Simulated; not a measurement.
**1 ML Ni on Cu(111), hcp site, 2 substrate layers: which magnetic order is lowest**

Wanted: the moments of 1 ML Ni on Cu(111), hcp site, 2 substrate layers and the energy of each order that was tried.

Method: PBE; plane-wave spin-polarised DFT, collinear, PAW, relaxation of atoms; PAW set soft_1.

This is a report of a sequence of runs, with most program output left out.

## Step 1: Starting point

The cell holds 3 atoms: 2 Cu and 1 Ni. Its edges and angles: a = 2.556 Å, b = 2.556 Å, c = 18.127 Å, α = 90.0°, β = 90.0°, γ = 120.0°. pseudomorphic film on the measured substrate lattice, hard-sphere layer spacings, unrelaxed, 14 A of vacuum. Vacuum lies along c.

## Step 2: Coarse relaxation

The free atoms are relaxed at fixed cell.

Contents of input.yaml:

```yaml
crystal:
  lattice:
    - [2.556191, 0.0, 0.0]
    - [-1.278096, 2.213726, 0.0]
    - [0.0, 0.0, 18.127407]
  atoms:
    - { symbol: Cu, position: [0.0, 0.0, 0.386156] }
    - { symbol: Cu, position: [0.666667, 0.333333, 0.501292] }
    - { symbol: Ni, position: [0.0, 0.0, 0.613844], spin: 1.0 }
magnetization:
  spin_polarized: true
kpoints:
  mp_grid: { grid: [14, 14, 1] }
hamiltonian:
  xc: pbe
  pseudopotentials: { kind: paw, paw: { folder: soft_1 } }
scf:
  occupations: { method: fermi_dirac, width: 0.05 }
  lower_state_search: "off"
relax:
  adjacent_minimum: "off"
  f_tol: 0.05
  max_steps: 40
```

The run is started by

```bash
> dft run input.yaml --threads 4 --pin off --max-ram 8192MiB --backend cpu --events-out ev --progress --plain --runs-dir out
```

Run time: 10 s. Hardware: 4 threads of Arm Neoverse V1, shared host; peak memory 0.46 GiB; 40 s of CPU time.

Hardly anything moved in the relaxation; the energy changed by under 0.2 meV an atom.

## Step 3: Relaxation

input.yaml, the sections that differ from step 2:

```yaml
crystal:
  lattice:
    - [2.5561908, 2.9e-07, 0.0]
    - [-1.27809565, 2.21372603, 0.0]
    - [0.0, 0.0, 18.127407]
  atoms:
    - { symbol: Cu, position: [0.0, 0.0, 0.38631262] }
    - { symbol: Cu, position: [0.66666667, 0.33333333, 0.50134266] }
    - { symbol: Ni, position: [0.0, 0.0, 0.61363673], spin: 1.0 }
kpoints:
  mp_grid: { grid: [20, 20, 1] }
relax:
  adjacent_minimum: "off"
  f_tol: 0.01
  max_steps: 60
# magnetization, hamiltonian, scf: as in step 2
```

It took 26 s on 4 threads; peak memory 0.54 GiB.

The steps of the relaxation:

| step | energy less that of the first step (eV) | largest force component (eV/Å) |
| --- | --- | --- |
| 1 | 0.0000 | 0.0451 |
| 2 | -0.0002 | 0.0251 |
| 3 | -0.0002 | 0.0001 |

Forces are held to the 6 operations that the run works with; a distortion that breaks them can't arise in this run.

The relaxed structure:

```xyz
3
Lattice="2.5562 0.0000 0.0000 -1.2781 2.2137 0.0000 0.0000 0.0000 18.1274" Properties=species:S:1:pos:R:3
Cu    0.0000    0.0000    7.0084
Cu    1.2781    0.7379    9.0897
Ni    0.0000    0.0000   11.1165
```

## Step 4: Run 1 (ferro +)

A self-consistent run from these starting moments shows which magnetic state they lead to.

All moments start parallel, the simplest order.

input.yaml, the sections that differ from step 3:

```yaml
crystal:
  lattice:
    - [2.5561908, 2.9e-07, 0.0]
    - [-1.27809565, 2.21372603, 0.0]
    - [0.0, 0.0, 18.127407]
  atoms:
    - { symbol: Cu, position: [0.0, 0.0, 0.38661822] }
    - { symbol: Cu, position: [0.66666667, 0.33333333, 0.50143278] }
    - { symbol: Ni, position: [0.0, 0.0, 0.61324101], spin: 1.0 }
checkpoint:
  write: ground.run
  compress: false
  write_wavefunctions: false
  write_every: 100000
# magnetization, kpoints, hamiltonian, scf: as in step 3
# relax: removed
```

Elapsed: 15 s, on 4 threads; peak memory 0.5 GiB; 59 s of CPU time.

Site moment by atom:

| atom | site moment (μB) |
| --- | --- |
| Cu1 | 0.003 |
| Cu2 | -0.003 |
| Ni3 | 0.435 |

The run ends ferromagnetic, with moments up to 0.435 μB.

## Step 5: Start 2: antiferro q=(0,1/2,0) +−

Wavevectors q are in fractions of the reciprocal vectors of the first cell as typed.

Now an order with opposed moments, at the same cutoff and smearing.

This order needs a doubled cell of 6 atoms.

input.yaml, the sections that differ from step 4:

```yaml
crystal:
  lattice:
    - [2.5561908, 2.9e-07, 0.0]
    - [-2.5561913, 4.42745206, 0.0]
    - [0.0, 0.0, 18.127407]
  atoms:
    - { symbol: Cu, position: [0.0, 0.0, 0.38661822] }
    - { symbol: Cu, position: [0.0, 0.5, 0.38661822] }
    - { symbol: Cu, position: [0.66666667, 0.166666665, 0.50143278] }
    - { symbol: Cu, position: [0.66666667, 0.666666665, 0.50143278] }
    - { symbol: Ni, position: [0.0, 0.0, 0.61324101], spin: 1.0 }
    - { symbol: Ni, position: [0.0, 0.5, 0.61324101], spin: -1.0 }
kpoints:
  mp_grid: { grid: [20, 10, 1] }
output:
  write_density: true
  write_potential: true
  elf: true
  volumetric_format: npy
# magnetization, hamiltonian, scf, checkpoint: as in step 4
```

The job ended after 57 s (4 threads; peak memory 1.7 GiB; 3.7 min of CPU time).

The site moment vanishes on all atoms.

The run ends non-magnetic by the rule used here (no moment over 0.15 μB; the largest is 0.000), 1.83 meV an atom above the first run in free energy.

## Step 6: Energies of the orders

Lowest of the starts tried; no proof of the ground state; «order kept» is no where a typed moment turned over or fell under 0.15 μB. Ranking, by row:

| typed order | final state | order kept | energy over the lowest (meV an atom) | energy (meV a magnetic atom) | largest moment (μB) | net moment (μB a cell) | atoms |
| --- | --- | --- | --- | --- | --- | --- | --- |
| ferro + | ferromagnetic | yes | 0 | 0 | 0.435 | 0.398 | 3 |
| antiferro q=(0,1/2,0) +- | non-magnetic | no | 1.833 | 5.498 | 0 | 0 | 6 |

## Step 7: Summary of results

```yaml
lowest_state_found: ferromagnetic (typed ferro +)
largest_site_moment_in_that_state: 0.435 μB
net_moment_a_cell_in_that_state: 0.4 μB
next_state: non-magnetic, 5.50 meV a magnetic atom higher
```

What this shows: Of the runs that finished, the ferromagnetic state from the start «ferro +» lies lowest, with moments up to 0.435 μB, 5.5 meV a magnetic atom below the next, a non-magnetic state. That difference is the free energy gained by forming the moments at this smearing; at zero width it is larger. 1 of 2 starts lost or turned typed moments, so their energies belong to the state reached, not the one typed.

To bear in mind: Only free energies at a smearing of 0.05 eV are compared; with states at the Fermi level the differences shift at zero width. Only 2 distinct end states were reached, which is no proof of the ground state: further patterns and wavevectors are not in the ranking. The program's own search for lower states was off in the run that this rests on.

[Logs and program files are shortened in this print: banners, set-up blocks, solver, clock and traceback lines can be left out without a mark of their own.]

[Logs are printed without paths, hosts, clocks, repeated set-up lines and the standing remarks that a program may print on its own settings, such as how far it seeks lower states.]

[Hosts, paths, dates, database ids (printed as entryN), source tags and the programs' standing remarks are cut or masked in the printed files.]

[Where a cell is said to come from a database of computed structures, the database is the Materials Project.]
